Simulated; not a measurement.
# Li(110) slab, 5 layers: phonon inputs changed, part 2 of 2

Aim: a phonon run on Li(110) slab, 5 layers at the usual settings, then tests of other inputs against it.

DFT PBEsol, scalar-relativistic, plane waves, PAW; PAW set soft_1.

So far, highest frequency on the path or at a solved wavevector (cm⁻¹): step 3 (the dispersion) 340.

### 4. Test: a supercell key

The change under test: a supercell key. Against the base run the input also has no q mesh and a cap on SCF iterations.

This step: DFT PBEsol, scalar-relativistic, plane waves, PAW.

input.yaml reads:

```yaml
crystal:
  lattice:
    - [1.6378411399, 2.5445227772, 0.0]
    - [-1.6378411399, 2.5445227772, 0.0]
    - [0.0, 0.0, 43.542428472]
  atoms:
    - { symbol: Li, position: [0.0, 0.0, 0.1521231316] }
    - { symbol: Li, position: [0.5, 0.5, 0.2063741612] }
    - { symbol: Li, position: [0.0, 0.0, 0.2626313093] }
    - { symbol: Li, position: [0.5, 0.5, 0.3188884574] }
    - { symbol: Li, position: [0.0, 0.0, 0.373139487] }
  periodic: [true, true, false]
kpoints:
  mp_grid: { grid: [12, 12, 1] }
hamiltonian:
  xc: pbesol
  pseudopotentials: { kind: paw, paw: { folder: soft_1 }, xc_functional: pbe }
scf:
  occupations: { method: methfessel_paxton, width: 0.2 }
  max_iter: 50
output:
  eigenvalues: true
phonons:
  method: dfpt
  supercell: [2, 2, 2]
```

The run is started by

```
> dft run input.yaml --threads 8 --pin off --max-ram 16384MiB --backend cpu --events-out ev --progress --plain --runs-dir out
```

Numbers of over 12 decimals in the logs are rounded to 6 here.

What it wrote:

```text
Error: invalid value for `phonons.supercell`: set with method: dfpt — a finite-displacement knob: the key is read under method: fd alone, which displaces atoms in that supercell; dfpt displaces nothing. How far the force constants reach is set under fd by supercell's repeats or qmesh's divisions, and under dfpt by the divisions of qmesh, the mesh of wave vectors that it solves, the costly one; without qmesh dfpt forms no density of states and no thermodynamic sums. Remove supercell
```

Run time: 0.02 s. Hardware: 8 threads of Arm Neoverse V2, shared host; peak memory 0.033 GiB.

The input was rejected at the start.

The program's message: “Error: invalid value for `phonons.supercell`: set with method: dfpt — a finite-displacement knob: the key is read under method: fd alone, which displaces atoms in that supercell; dfpt displaces nothin …”

The fault put into the input: a supercell asked of linear response.

### 5. Test: Fermi-Dirac smearing 0.25 eV

The change under test: Fermi-Dirac smearing 0.25 eV. Smearing changes how the states near the Fermi level or the gap screen a displacement. Against the base run the input also has a 2×2×1 q mesh.

This step: DFT PBEsol, scalar-relativistic, plane waves, PAW; PAW set soft_1.

Edit input.yaml of step 4 so:

```diff
@@ -18,4 +18,3 @@
 scf:
-  occupations: { method: methfessel_paxton, width: 0.2 }
-  max_iter: 50
+  occupations: { method: fermi_dirac, width: 0.25 }
 output:
@@ -24,2 +23,6 @@
   method: dfpt
-  supercell: [2, 2, 2]
+  qmesh: [2, 2, 1]
+  temperatures: { t_max: 1000, t_step: 50 }
+  qpath:
+    path: [[0.0, 0.0, 0.0], [0.5, 0.5, 0.0], [0.6464212, 0.3535788, 0.0]]
+    npoints: 10
```

What it wrote:

```text
[...]
band count auto-derived: 15 (N_el = 15.0; filled up to band 8; 13 by the electrons, moments and atoms)
[...]
Crystal: 5 atoms, lattice volume = 362.928 Å³
Basis set: ecut = 420 eV, 7045 PW (Γ), exchange–correlation on 48×48×600 points (8 copies of the dense FFT grid, shifted against one another)
Bands: 15, of which v1, the nominal top of the filled ones, is band 8 counted from 1 (7 counted from 0)
Symmetry: 8 space group operations
k-points: 43 of 144 (irreducible under 4 space group operations)
[...]
SCF iter   1: F=—  HF=-1015.525554 eV  |F-HF|=—  |Δ(HF+E_count)|=         —  Δρ=7.43e-3  dr2=6.94e0  ethr=3.10e-3  ⟨swp⟩=12.3  Hψ=6471  notcnv=0
[...]
SCF iter  13: F=-1014.706635 eV  HF=-1014.706635 eV  |F-HF|=2.17e-11  |Δ(HF+E_count)|=  8.98e-12  Δρ=7.58e-10  dr2=3.66e-15  ethr=1.00e-12  ⟨swp⟩=2.7  Hψ=2519  notcnv=0
SCF 1 converged in 13 iterations: F = -1014.706635 eV  dr2 = 3.66e-15
[...]
WARN: eigensolver did not converge in 2 slots of this pass, the one above among them; of largest residual over every band (k=27): 1 band(s) unlocked (lowest unlocked band 21, counted from 0; max residual 1.57e-5 eV among the unlocked bands, 1.57e-5 eV over every band); of lowest unlocked band (k=23): band 21
[...]
SCF converged after 13 iterations
an eigenvalue changed by more than its tolerance at an iteration that met the thresholds in force, so the SCF went on 1 time: the last check found none over its tolerance
Free energy (F): -1014.706635 eV
[...]
Internal energy: -1014.197532 eV  (E = F + TS)
E sigma→0 (E₀):  -1014.452084 eV
Entropy (-TS):   -0.509103 eV (-101.821 meV/atom)
Fermi energy:    -3.403770 eV
[...]
--- Band table (eV; the first three rows and the last of 43) ---
  k-point 0: bands = [... 4 lower, -49.3095, -6.8304, -6.4459, -5.7007, -4.6925, -3.6143, -3.0985, -0.4122 (-0.4209°), ... 10 higher]
  k-point 1: bands = [... 4 lower, -49.3090, -6.7282, -6.3438, -5.5971, -4.5842, -3.4941, -2.9627, -0.3004 (-0.3079°), ... 10 higher]
  k-point 2: bands = [... 4 lower, -49.3076, -6.4215, -6.0380, -5.2882, -4.2638, -3.1397, -2.5558, 0.0061 (0.0021°), ... 10 higher]
  k-point 42: bands = [... 4 lower, -49.2963, -3.3990, -2.9541, -2.0299, -0.7342, -0.6134, -0.3779, 0.1165, ... 10 higher]
  ° read free of the cell's end (the report's vacuum.weakly_bound_levels)
[...]
ASR residual: 1.917e-5 → 0.000e0 eV/Å²; symmetrization residual: 1.207e-6 eV/Å²
[...]
ASR residual per site (eV/Å²): 1.92e-5 1.25e-5 1.05e-5 1.21e-5 1.27e-5
[...]
--- Phonons (arbitrary-q DFPT): 3 irreducible q on the 2×2×1 mesh ---
[...]
interpolated dispersion: 21 rows × 15 modes
[...]
```

Wall time 2.6 min (8 threads); peak memory 1.7 GiB; 20 min of CPU time.

This step gave:

```yaml
sum_rule_residual_before_enforcement: 1.92e-5 eV/Å²
lowest_frequency_on_the_path: -52.47 cm⁻¹
highest_frequency_on_the_path_or_at_a_solved_wavevector: 339.6 cm⁻¹
highest_optical_mode_at_the_zone_centre_no_lo_to_term: 321.7 cm⁻¹
lowest_optical_zone_centre_mode: -52.47 cm⁻¹
lowest_mode_on_the_q_mesh_acoustic_modes_at_gamma_apart: -52.47 cm⁻¹
```

Frequencies (cm⁻¹) solved at each irreducible wavevector; negative means imaginary. Frequencies by wavevector, by row:

```tsv
q in reciprocal lattice units	star	mode 1	mode 2	mode 3	mode 4	mode 13	mode 14	mode 15
0 0 0	1	-52.5	-49.7	-38.2	-20	200.8	280.9	321.7
0 -0.5 0	2	96.4	116.6	128.8	137.5	312.4	323.2	324.2
-0.5 -0.5 0	1	-32.1	87.1	176.4	198.6	324.9	325.2	339.6
```

Patterns of degenerate modes are one choice out of their space. Modes at Γ (negative means imaginary):

```tsv
mode	frequency (cm⁻¹)	symmetry
1	-52.5	B2u
2	-49.7	B3g
3	-38.2	B2u
4	-20.0	B3g
5	0.0	acoustic
6	0.0	acoustic
7	0.0	acoustic
8	60.9	B2g
9	101.4	Ag
10	121.0	B3u
11	168.3	B2g
12	190.6	B3u
13	200.8	B1u
14	280.9	Ag
15	321.7	B1u
```

With Fermi-Dirac smearing 0.25 eV the modes at Γ move by up to 5.4 cm⁻¹.

### 6. What came out

* highest optical mode at the zone centre (no LO-TO term), base: 320 cm⁻¹
* lowest optical zone-centre mode, base: -55.6 cm⁻¹
* highest optical mode at the zone centre (no LO-TO term), Fermi-Dirac smearing 0.25 eV: 322 cm⁻¹
* lowest optical zone-centre mode, Fermi-Dirac smearing 0.25 eV: -52.5 cm⁻¹

With a supercell key the run was refused at the start: a supercell asked of linear response. With Fermi-Dirac smearing 0.25 eV the modes at Γ move by up to 5.4 cm⁻¹. The base run itself has imaginary modes: it ran to its end, but the structure is not a minimum. With no gap, or one that is small against the smearing, the frequencies hang on the k mesh and the smearing, most of all near Kohn anomalies. In a sheet or slab the interpolated bending branch near Γ is rough, since the rotational sum rule isn't imposed. The PAW files were made for PBE and serve the other functionals too. The starting cell was built on a prototype and not taken from a measurement. These are harmonic frequencies at zero temperature: anharmonic shifts, linewidths and thermal expansion are left out.

[Logs are printed without paths, hosts, clocks, repeated set-up lines and the standing remarks that a program may print on its own settings, such as how far it seeks lower states.]

[Hosts, paths, dates, database ids (printed as entryN), source tags and the programs' standing remarks are cut or masked in the printed files.]
